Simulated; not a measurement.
Consider Ge5H2 (hydrogen-terminated (110) film, 5 layers).

The cell holds 14 atoms: 10 Ge and 4 H. Its edges and angles: a = 4.001 Å, b = 5.658 Å, c = 44.200 Å, α = 90.0°, β = 90.0°, γ = 90.0°. It derives from Ge. Vacuum lies along c.

```xyz
14
Lattice="4.0008 0.0000 0.0000 0.0000 5.6580 0.0000 0.0000 0.0000 44.2000" Properties=species:S:1:pos:R:3
Ge    0.0000    0.0166   18.1257
Ge    0.0000    4.2437   20.1012
Ge    2.0004    2.8288   20.1012
Ge    2.0004    1.3979   18.1257
Ge    0.0000   -0.0013   22.1000
Ge    0.0000    4.2437   24.0988
Ge    2.0004    2.8288   24.0988
Ge    2.0004    1.4158   22.1000
Ge    0.0000    0.0166   26.0743
Ge    2.0004    1.3979   26.0743
H     0.0000    4.7736   16.8620
H     2.0004    2.2989   16.8620
H     0.0000    4.7736   27.3380
H     2.0004    2.2989   27.3380
```

The structure was relaxed with PBEsol (ions only). The runs that relaxed it are not among those shown.

Gaps computed with an electronic-structure code without a self-energy: PBEsol 0.68 eV, PBEsol+SOC 0.67 eV and HSE06 1.40 eV.

Q: What gap should G0W0 on PBEsol give (4×4×1 mesh, 1475 empty bands, screening to 75 eV, PAW set soft_1 files)?

About 1.46 eV: on its mesh the run moves the gap from 0.67 eV by +0.79 eV. Among the scalar-relativistic levels given, HSE06 is nearest (−0.06 eV). Bands and cutoff are finite, so the gap is not at the basis limit. The miss can reach some tenths of an eV and take either sign; the mesh is an error of its own. In a film the band edges may be surface states, so its gap need not approach the bulk's. At these cutoffs the gaps of films stand short of the band limit, often by tenths of an eV, while the trend with thickness is less touched. In a film the band edges may be surface states, so its gap need not approach the bulk's. At these cutoffs the gaps of films stand short of the band limit, often by tenths of an eV, while the trend with thickness is less touched. The mesh in the plane is coarse for a sheet; gap and any exciton binding can still move on denser ones. The many-body steps are scalar-relativistic: spin-orbit coupling is not in them.

Measured cost of this study's runs, whether or not they are used above (Ge5H2, 14 atoms, cutoff 420 eV), all on 1 × NVIDIA H100 80GB HBM3 (shared by up to 6 runs) with 3 threads of AMD EPYC 7R13 (Zen 3), shared host:

| run | level | k-mesh | empty bands | screening cutoff | frequencies | wall time |
| --- | --- | --- | --- | --- | --- | --- |
| SCF and bands | PBEsol | 6×4×1 | – | – | – | 14 s |
| G0W0 | PBEsol | 4×4×1 | 1475 | 75 eV | contour deformation | 1.9 min |
| SCF and bands | HSE06 | 6×4×1 | – | – | – | 2 min |
| SCF and bands | PBEsol, spin-orbit | 6×4×1 | – | – | – | 19 s |

[Paths, hosts, dates, memory and timing lines, banners, echoed tables and standing remarks are left out of the program output.]

[Logs are printed without paths, hosts, clocks, repeated set-up lines and the standing remarks that a program may print on its own settings, such as how far it seeks lower states.]

[Runs of the session that timed out or met a known fault of the program may be left out.]

[Cells called generated may have been cut or substituted from an entry of the Crystallography Open Database or the Materials Project.]

[Hosts, paths, dates, database ids (printed as entryN), source tags and the programs' standing remarks are cut or masked in the printed files.]
